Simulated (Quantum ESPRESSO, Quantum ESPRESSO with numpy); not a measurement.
# ZnH2 (invented, CdI2 type): polar coupling, polarons and model mobilities

Wanted: Fröhlich constants, polaron energies and a first estimate of mobilities in ZnH2 (invented, CdI2 type). The cell was relaxed beforehand at this level; its volume lies 35.0 % under that of the starting entry.

Calculated with Quantum ESPRESSO 7.5; DFT PBEsol, scalar-relativistic, plane waves, GBRV ultrasoft pseudopotentials.

### Step 1. Set-up

It takes space group P-3m1 (No. 164, trigonal). Conventional cell: a = 2.739 Å, b = 2.739 Å, c = 4.262 Å, α = 90.00°, β = 90.00°, γ = 120.00°. Zn has 6 H at 1.86 Å nearest. Nearest to H lie 3 Zn at 1.86 Å. Farther neighbours are not listed.

### Step 2. Ground state

The self-consistent density of the unstrained cell, on which its band runs build.

scf.in reads:

```
 &control
    calculation='scf',
    prefix='x',
    outdir='./tmp',
    pseudo_dir='./pseudo',
    tprnfor=.true.,
    tstress=.true.,
 /
 &system
    ibrav=0,
    nat=3,
    ntyp=2,
    ecutwfc=45.0,
    ecutrho=270.0,
    occupations='fixed',
    nbnd=13,
 /
 &electrons
    conv_thr=1.0d-12,
    mixing_beta=0.7,
    electron_maxstep=100,
 /
ATOMIC_SPECIES
 Zn     65.3800  Zn.upf
 H       1.0080  H.upf
CELL_PARAMETERS angstrom
     2.738822205    0.000000000    0.000000000
    -1.369411103    2.371889606    0.000000000
     0.000000000    0.000000000    4.262202540
ATOMIC_POSITIONS crystal
 Zn     0.000000000   0.000000000   0.000000000
 H      0.333333333   0.666666667   0.231082418
 H      0.666666667   0.333333333   0.768917582
K_POINTS automatic
 9 9 6 0 0 0
```

On the command line:

```sh
OMP_NUM_THREADS=1 mpirun -n 4 pw.x -nk 4 -in scf.in > scf.out
```

Log:

```text
Program PWSCF v.7.5

     This program is part of the open-source Quantum ESPRESSO suite
     for quantum simulation of materials; please cite
         "P. Giannozzi et al., J. Phys.:Condens. Matter 21 395502 (2009);
         "P. Giannozzi et al., J. Phys.:Condens. Matter 29 465901 (2017);
         "P. Giannozzi et al., J. Chem. Phys. 152 154105 (2020);
     in publications or presentations arising from this work. More details at

     Message from routine setup:
[...]
Total force =     0.000029     Total SCF correction =     0.000000

     Computing stress (Cartesian axis) and pressure

          total   stress  (Ry/bohr**3)                   (kbar)     P=       -3.56
  -0.00002525  -0.00000000   0.00000000           -3.71       -0.00        0.00
  -0.00000000  -0.00002525  -0.00000000           -0.00       -3.71       -0.00
   0.00000000   0.00000000  -0.00002220            0.00        0.00       -3.27

     Writing all to output data dir ./tmp/x.save/ :
     XML data file, charge density, pseudopotentials, collected wavefunctions

   JOB DONE.
[key lines of the parts left out:]
!    total energy              =    -463.48188962 Ry
convergence has been achieved in  11 iterations
```

Elapsed: 5.7 s, on 4 MPI ranks of Intel Xeon Platinum 8375C at 2.90GHz (Ice Lake), shared host; peak memory 0.08 GiB; 22 s of CPU time.

This step gave:

```
free energy                  : -6305.9924 eV
energy per atom              : -2101.9975 eV
volume per atom              : 9.229 Å³
pressure                     : -0.3563 GPa
gap on the ground-state mesh : 1.725 eV
```

At this level the gap is 1.72 eV on the k-mesh of the self-consistent run, which can miss the band edges.

### Step 3. Effective masses

Central differences along 13 directions give the curvature at each extremum. Two step lengths are used, which the caption names.

bands.in reads:

```
 &control
  verbosity = 'high'
    calculation='bands',
    prefix='x',
    outdir='./tmp',
    pseudo_dir='./pseudo',
 /
 &system
  nbnd = 20
    ibrav=0,
    nat=3,
    ntyp=2,
    ecutwfc=45.0,
    ecutrho=270.0,
    occupations='fixed',
 /
 &electrons
  diago_full_acc = .true.
  diago_thr_init = 1.0d-9
    conv_thr=1.0d-12,
    mixing_beta=0.7,
    electron_maxstep=100,
 /
ATOMIC_SPECIES
 Zn     65.3800  Zn.upf
 H       1.0080  H.upf
CELL_PARAMETERS angstrom
     2.738822205    0.000000000    0.000000000
    -1.369411103    2.371889606    0.000000000
     0.000000000    0.000000000    4.262202540
ATOMIC_POSITIONS crystal
 Zn     0.000000000   0.000000000   0.000000000
 H      0.333333333   0.666666667   0.231082418
 H      0.666666667   0.333333333   0.768917582
K_POINTS crystal
 159
   0.333333333  0.333333333  0.000000000 1
   0.350769217  0.324615391  0.000000000 1
   0.333333333  0.348433252  0.000000000 1
   0.333333333  0.333333333  0.027134024 1
   0.345662365  0.337846072  0.000000000 1
   0.345662365  0.316491563  0.000000000 1
   0.345662365  0.327168818  0.019186652 1
   0.345662365  0.327168818 -0.019186652 1
      [... 151 more points cut here ...]
```

On the command line:

```sh
OMP_NUM_THREADS=1 mpirun -n 4 pw.x -nk 4 -in bands.in > bands.out
```

Log:

```text
[banner, memory and clock lines left out]
Program PWSCF v.7.5

     Atomic positions and unit cell read from directory:
     ./tmp/x.save/

     Message from routine setup:
     using ibrav=0 with symmetry is DISCOURAGED, use correct ibrav instead

     G-vector sticks info

     bravais-lattice index     =            0
     lattice parameter (alat)  =       5.1756  a.u.
     unit-cell volume          =     186.8482 (a.u.)^3
     number of atoms/cell      =            3
     number of atomic types    =            2
     number of electrons       =        22.00
[...]
18.0595  19.9364  31.7781  32.4258

          k = 0.3333 0.5948 0.0000 (   954 PWs)   bands (ev):

[...]
18.0365  19.9408  31.7257  32.4881

          k = 0.3333 0.5774 0.0174 (   954 PWs)   bands (ev):

[...]
17.8799  19.9354  32.1675  32.1675

     [... levels at further points cut ...]
          k = 0.2549 0.3865-0.0201 (   952 PWs)   bands (ev):

  -119.3538 -73.6869 -73.6827 -73.6785  -1.6190  -1.3241  -0.9165  -0.6049
    -0.4435   0.8430   5.8011   9.9214  11.4923  13.2429  16.3928  17.8547
    21.2110  22.8329  27.3264  30.5824

     XML data file, pseudopotentials, collected wavefunctions
```

Wall time 5.5 s (4 MPI ranks); peak memory 0.09 GiB; 21 s of CPU time.

This step gave:

```yaml
gap: 1.686 eV
least_direct_gap_at_the_extrema: 3.163 eV
```

Principal masses from central differences at 0.008 and 0.03 1/Å; none where several bands meet, where no mass tensor could be fitted or where the gap at the point is too small for a parabola; 0.04 and 0.08 1/Å away from Γ, extrapolated to zero step, since the plane-wave count jumps with k. Band extrema:

```tsv
band	point	k1	k2	k3	valleys in the zone	degeneracy	E - E_VBM (eV)	direct gap there (eV)	m1 (m_e)	m2 (m_e)	m3 (m_e)	DOS mass of one valley (m_e)	conductivity mass (m_e)	non-parabolicity (1/eV)
conduction	K	0.3333	0.3333	0	2	1	1.686	3.374	0.214	0.214	1.54	0.414	0.301	-
conduction	(0,0.44,-0.42)	0	0.4405	-0.418	6	1	2.258	3.163	0.132	0.758	1.11	0.481	0.306	-
valence	Γ-K 0.70	0.2348	0.2348	0	6	1	0	3.985	0.32	0.569	1.14	0.593	0.521	-
```

The refined gap is 1.686 eV, 39 meV under the value on the ground-state mesh, which misses an extremum.

### Step 4. Deformation potentials

Levels of different cells share no zero. Differences between bands need none; single edges are taken against the potential at the nuclei and a deep semicore band.

This step: DFT PBEsol, scalar-relativistic, plane waves, GBRV ultrasoft pseudopotentials (Quantum ESPRESSO with numpy post-processing).

This step gave:

```yaml
modulus_for_uniform_scaling_voigt: 42.7 GPa
conduction_volume_potential: -4.552 eV, from the deepest semicore band
valence_volume_potential: -2.498 eV, from the deepest semicore band
longitudinal_constants: 120.7, 120.7, 17.6 GPa, along x, y and z of the run's Cartesian frame, ions relaxed
effective_acoustic_potentials: 6.06, 2.99 eV, electrons and holes, as the scattering model takes them: the volume part, with a shear part where a uniaxial potential or b and d were obtained; below cubic symmetry the r.m.s. over the strain directions that were run, each counted once
bulk_modulus: 14.8 GPa
volume_deformation_potential_of_the_gap: -2.054 eV, dE_gap/dlnV
pressure_coefficient_of_the_gap: -198.4 meV/GPa
```

Central differences at +-0.01; hydro per unit volume strain; mean over a degenerate set; potential at the nuclei: smooth potential under a Gaussian of 0.2 Å, mean over atoms; neither reference gives absolute potentials. Deformation, by row:

```tsv
strain	band	point	kx (Å⁻¹)	ky (Å⁻¹)	kz (Å⁻¹)	dE/d(strain), from the electrostatic potential at the nuclei (eV)	the same from the deepest semicore band (eV)	lowest branch less the mean (eV)	highest branch less the mean (eV)
hydro	conduction	K	-1.529	0	0	-4.47	-4.552	-	-
hydro	conduction	(0,0.44,-0.42)	-1.011	0.584	0.616	-0.816	-0.899	-	-
hydro	valence	Γ-K 0.70	-1.077	0	0	-2.416	-2.498	-	-
xx	conduction	K	-1.529	0	0	-7.991	-8.149	-	-
xx	conduction	(0,0.44,-0.42)	-1.011	0.584	0.616	-5.384	-5.541	-	-
xx	conduction	(0,0.44,-0.42)	0	-1.167	0.616	3.544	3.387	-	-
xx	valence	Γ-K 0.70	-1.077	0	0	-6.221	-6.378	-	-
xx	valence	Γ-K 0.70	-0.539	-0.933	0	-0.853	-1.01	-	-
zz	conduction	K	-1.529	0	0	2.574	2.637	-	-
zz	conduction	(0,0.44,-0.42)	-1.011	0.584	0.616	2.387	2.449	-	-
zz	valence	Γ-K 0.70	-1.077	0	0	-1.956	-1.893	-	-
```

One per cent more volume, by uniform scaling, moves the gap of 1.69 eV by -21 meV.

### Step 5. Linear response at Γ

Polar scattering is set by the two dielectric constants and the longitudinal optical modes, which linear response at the zone centre gives.

This step: DFT PBEsol, scalar-relativistic, plane waves, GBRV ultrasoft pseudopotentials (Quantum ESPRESSO 7.5).

ph.in reads:

```
phonons
 &inputph
    prefix='x',
    outdir='./tmp',
    fildyn='g.dyn',
    tr2_ph=1.0d-16,
    epsil=.true.,
 /
0.000000000 0.000000000 0.000000000
```

scf.in is that of step 2.

On the command line:

```sh
OMP_NUM_THREADS=1 mpirun -n 4 ph.x -nk 4 -in ph.in > ph.out
```

Log:

```text
[banner, memory and clock lines left out]
Program PHONON v.7.5

     ./tmp/x.save/

     IMPORTANT: XC functional enforced from input :
     Exchange-correlation= PBESOL
                           (   1   4  10   8   0   0   0)
     Any further DFT definition will be discarded
     Please, verify this is what you really want

     G-vector sticks info

     Reading collected, re-writing distributed wavefunctions in ./tmp/

     Number and degeneracy of irreps per q-point
       N         xq(1)         xq(2)         xq(3)   N irreps
[...]
freq (    8) =      29.658061 [THz] =     989.286443 [cm-1]
     freq (    9) =      34.141100 [THz] =    1138.824497 [cm-1]
 **************************************************************************

     Mode symmetry, D_3d (-3m)  point group:

     freq (   1-   1) =        -22.1  [cm-1]   --> A_2u L_2'       I
     freq (   2-   3) =        -20.2  [cm-1]   --> E_u  L_3'       I
     freq (   4-   5) =        419.4  [cm-1]   --> E_u  L_3'       I
     freq (   6-   6) =        931.4  [cm-1]   --> A_2u L_2'       I
     freq (   7-   8) =        989.3  [cm-1]   --> E_g  L_3        R
     freq (   9-   9) =       1138.8  [cm-1]   --> A_1g L_1        R
```

Elapsed: 77 s, on 4 MPI ranks; peak memory 0.15 GiB; 5.1 min of CPU time.

ε∞:

```
9.15 0.00 0.00
0.00 9.15 0.00
0.00 0.00 3.97
```

Born charge (rows field, columns displacement), before the sum rule (e), principal values of the symmetric part by kind of site:

```tsv
atom	atoms with these values	low	middle	high	mean
Zn1	1	0.73	2.47	2.47	1.89
H2	2	-1.24	-1.24	-0.37	-0.95
```

In full for H2:

```
-1.24  0.00  0.00
 0.00 -1.24  0.00
 0.00  0.00 -0.37
```

Normalised displacements of the dynamical-matrix file; no sum rule. Modes at Γ, with each element's share of the kinetic energy (negative means imaginary):

```tsv
mode	frequency (cm⁻¹)	symmetry	Zn %	H %
1	-22.1	A_2u L_2' I	97	3
2	-20.2	E_u L_3' I	97	3
3	-20.2	E_u L_3' I	97	3
4	419.4	E_u L_3' I	3	97
5	419.4	E_u L_3' I	3	97
6	931.4	A_2u L_2' I	3	97
7	989.3	E_g L_3 R	0	100
8	989.3	E_g L_3 R	0	100
9	1138.8	A_1g L_1 R	0	100
```

Displacements in mode 1 (-22.1 cm⁻¹), the largest set to 1:
```
Zn1 0.00 0.00 1.00
H2  0.00 0.00 1.00
H3  0.00 0.00 1.00
```

Displacements in mode 5 (419.4 cm⁻¹), the largest set to 1:
```
Zn1 -0.03 -0.03  0.00
H2   1.00  0.96  0.00
H3   1.00  0.96  0.00
```

The three lowest modes stand at up to 22 cm⁻¹ in size, where pure translations would give zero.

### Step 6. dynmat.x

The dynamical matrix is diagonalised with the sum rule, and the modes' dipoles give the ionic part of the static constant.

dynmat.in reads:

```
 &input
    fildyn='g.dyn',
    asr='simple',
    fileig='dynmat.eig',
    lperm=.true.,
 /
```

On the command line:

```sh
dynmat.x -in dynmat.in > dynmat.out
```

Log:

```text
[banner, memory and clock lines left out]
Program DYNMAT v.7.5

     Reading Dynamical Matrix from file g.dyn
     ...Force constants read
     ...epsilon and Z* read
     A direction for q was not specified:TO-LO splitting will be absent

     Polarizability (A^3 units)
     multiply by 0.318412 for Clausius-Mossotti correction
        17.951702    0.000000    0.000000
         0.000000   17.951702   -0.000000
         0.000000    0.000000    6.544572

     IR activities are in (D/A)^2/amu units

# mode   [cm-1]    [THz]      IR
    1     -0.00   -0.0000    0.0000
[...]
... with zone-center polar mode contributions
[...]
-0.000000   40.913422   -0.000000
         0.000000   -0.000000    4.536387

0     0.000000   0.000000   )
 (  0.705883   0.000000     0.041585   0.000000    -0.000000   0.000000   )
 ( -0.705883   0.000000    -0.041585   0.000000    -0.000000   0.000000   )
     freq (    9) =      34.141006 [THz] =    1138.821377 [cm-1]
 ( -0.000000   0.000000     0.000000   0.000000     0.000000   0.000000   )
 ( -0.000000   0.000000     0.000000   0.000000    -0.707107   0.000000   )
 (  0.000000   0.000000    -0.000000   0.000000     0.707107   0.000000   )
 **************************************************************************
```

Wall time 0.66 s (1 thread); peak memory 0.15 GiB.

Unit eigenvectors of the mass-weighted matrix after the sum rule; no LO-TO term. Modes at Γ, with each element's share of the kinetic energy:

```tsv
mode	frequency (cm⁻¹)	symmetry	Zn %	H %
1	0.0	A_2u L_2' I	97	3
2	0.0	E_u L_3' I	97	3
3	0.0	E_u L_3' I	97	3
4	418.6	E_u L_3' I	3	97
5	418.6	E_u L_3' I	3	97
6	931.4	A_2u L_2' I	3	97
7	988.9	E_g L_3 R	0	100
8	988.9	E_g L_3 R	0	100
9	1138.8	A_1g L_1 R	0	100
```

Displacements in mode 5 (418.6 cm⁻¹), the largest set to 1:
```
Zn1  0.02 -0.03  0.00
H2  -0.75  1.00  0.00
H3  -0.75  1.00  0.00
```

Displacements in mode 6 (931.4 cm⁻¹), the largest set to 1:
```
Zn1  0.00  0.00 -0.03
H2   0.00  0.00  1.00
H3   0.00  0.00  1.00
```

Each mode apart, no LO-TO term. Lines of the infrared spectrum (strongest = 100):

```tsv
position (cm⁻¹)	lines merged	label	IR intensity, relative
419	2	E_u L_3' I	100
931	1	A_2u L_2' I	4.4
989	2	E_g L_3 R	0.0
1139	1	A_1g L_1 R	0.0
```

ε₀ (ions relaxed, fixed cell):

```
40.91  0.00  0.00
 0.00 40.91  0.00
 0.00  0.00  4.54
```

The highest mode in this list at Γ, 1138.8 cm⁻¹, is mostly motion of H (100 % of the kinetic energy). The strongest infrared line lies at 419 cm⁻¹ (E_u L_3' I).

### Step 7. Zone-centre modes with the field of longitudinal waves

dynmat.in reads:

```
 &input
    fildyn='g.dyn',
    asr='simple',
    fileig='dynmat.eig',
    q(1)=1.0,
    q(2)=0.0,
    q(3)=0.0,
 /
```

On the command line:

```sh
dynmat.x -in dynmat.in > dynmat.out
```

Log:

```text
[banner, memory and clock lines left out]
Program DYNMAT v.7.5

     Reading Dynamical Matrix from file g.dyn
     ...Force constants read
     ...epsilon and Z* read

     Polarizability (A^3 units)
     multiply by 0.318412 for Clausius-Mossotti correction
        17.951702    0.000000    0.000000
         0.000000   17.951702   -0.000000
         0.000000    0.000000    6.544572

     IR activities are in (D/A)^2/amu units

# mode   [cm-1]    [THz]      IR
    1     -0.00   -0.0000    0.0000
    2     -0.00   -0.0000    0.0000
    3     -0.00   -0.0000    0.0000
[...]
freq (    7) =      29.646419 [THz] =     988.898090 [cm-1]
 (  0.000000   0.000000    -0.000000   0.000000    -0.000000   0.000000   )
 (  0.348618   0.000000    -0.615196   0.000000    -0.000000   0.000000   )
 ( -0.348618   0.000000     0.615196   0.000000    -0.000000   0.000000   )
     freq (    8) =      29.646419 [THz] =     988.898090 [cm-1]
[...]
freq (    9) =      34.141006 [THz] =    1138.821377 [cm-1]
[...]
(  0.000000   0.000000    -0.000000   0.000000    -0.707107   0.000000   )
 ( -0.000000   0.000000     0.000000   0.000000     0.707107   0.000000   )
 **************************************************************************
```

Run time: 0.66 s. Hardware: 1 thread; peak memory 0.15 GiB.

### Step 8. Zone-centre modes with the field of longitudinal waves

dynmat.in reads:

```
 &input
    fildyn='g.dyn',
    asr='simple',
    fileig='dynmat.eig',
    q(1)=0.0,
    q(2)=0.0,
    q(3)=1.0,
 /
```

On the command line:

```sh
dynmat.x -in dynmat.in > dynmat.out
```

Log:

```text
[banner, memory and clock lines left out]
Program DYNMAT v.7.5

     Reading Dynamical Matrix from file g.dyn
     ...Force constants read
     ...epsilon and Z* read

     Polarizability (A^3 units)
     multiply by 0.318412 for Clausius-Mossotti correction
        17.951702    0.000000    0.000000
         0.000000   17.951702   -0.000000
         0.000000    0.000000    6.544572

     IR activities are in (D/A)^2/amu units

# mode   [cm-1]    [THz]      IR
    1      0.00    0.0000    0.0000
    2      0.00    0.0000    0.0000
    3      0.00    0.0000    0.0000
[...]
freq (    7) =      29.646419 [THz] =     988.898090 [cm-1]
 ( -0.000000   0.000000     0.000000   0.000000    -0.000000   0.000000   )
 (  0.449661   0.000000     0.545715   0.000000     0.000000   0.000000   )
 ( -0.449661   0.000000    -0.545715   0.000000    -0.000000   0.000000   )
     freq (    8) =      29.846086 [THz] =     995.558261 [cm-1]
[...]
freq (    9) =      34.141006 [THz] =    1138.821377 [cm-1]
[...]
(  0.000000   0.000000    -0.000000   0.000000    -0.707107   0.000000   )
 (  0.000000   0.000000     0.000000   0.000000     0.707107   0.000000   )
 **************************************************************************
```

It took 0.66 s on 1 thread; peak memory 0.15 GiB.

(Part 1 of 2 ends here.)

[Launcher and loader lines and one remark on files are left out of these logs.]

[Logs are printed without paths, hosts, clocks, repeated set-up lines and the standing remarks that a program may print on its own settings, such as how far it seeks lower states.]

[Hosts, paths, dates, database ids (printed as entryN), source tags and the programs' standing remarks are cut or masked in the printed files.]
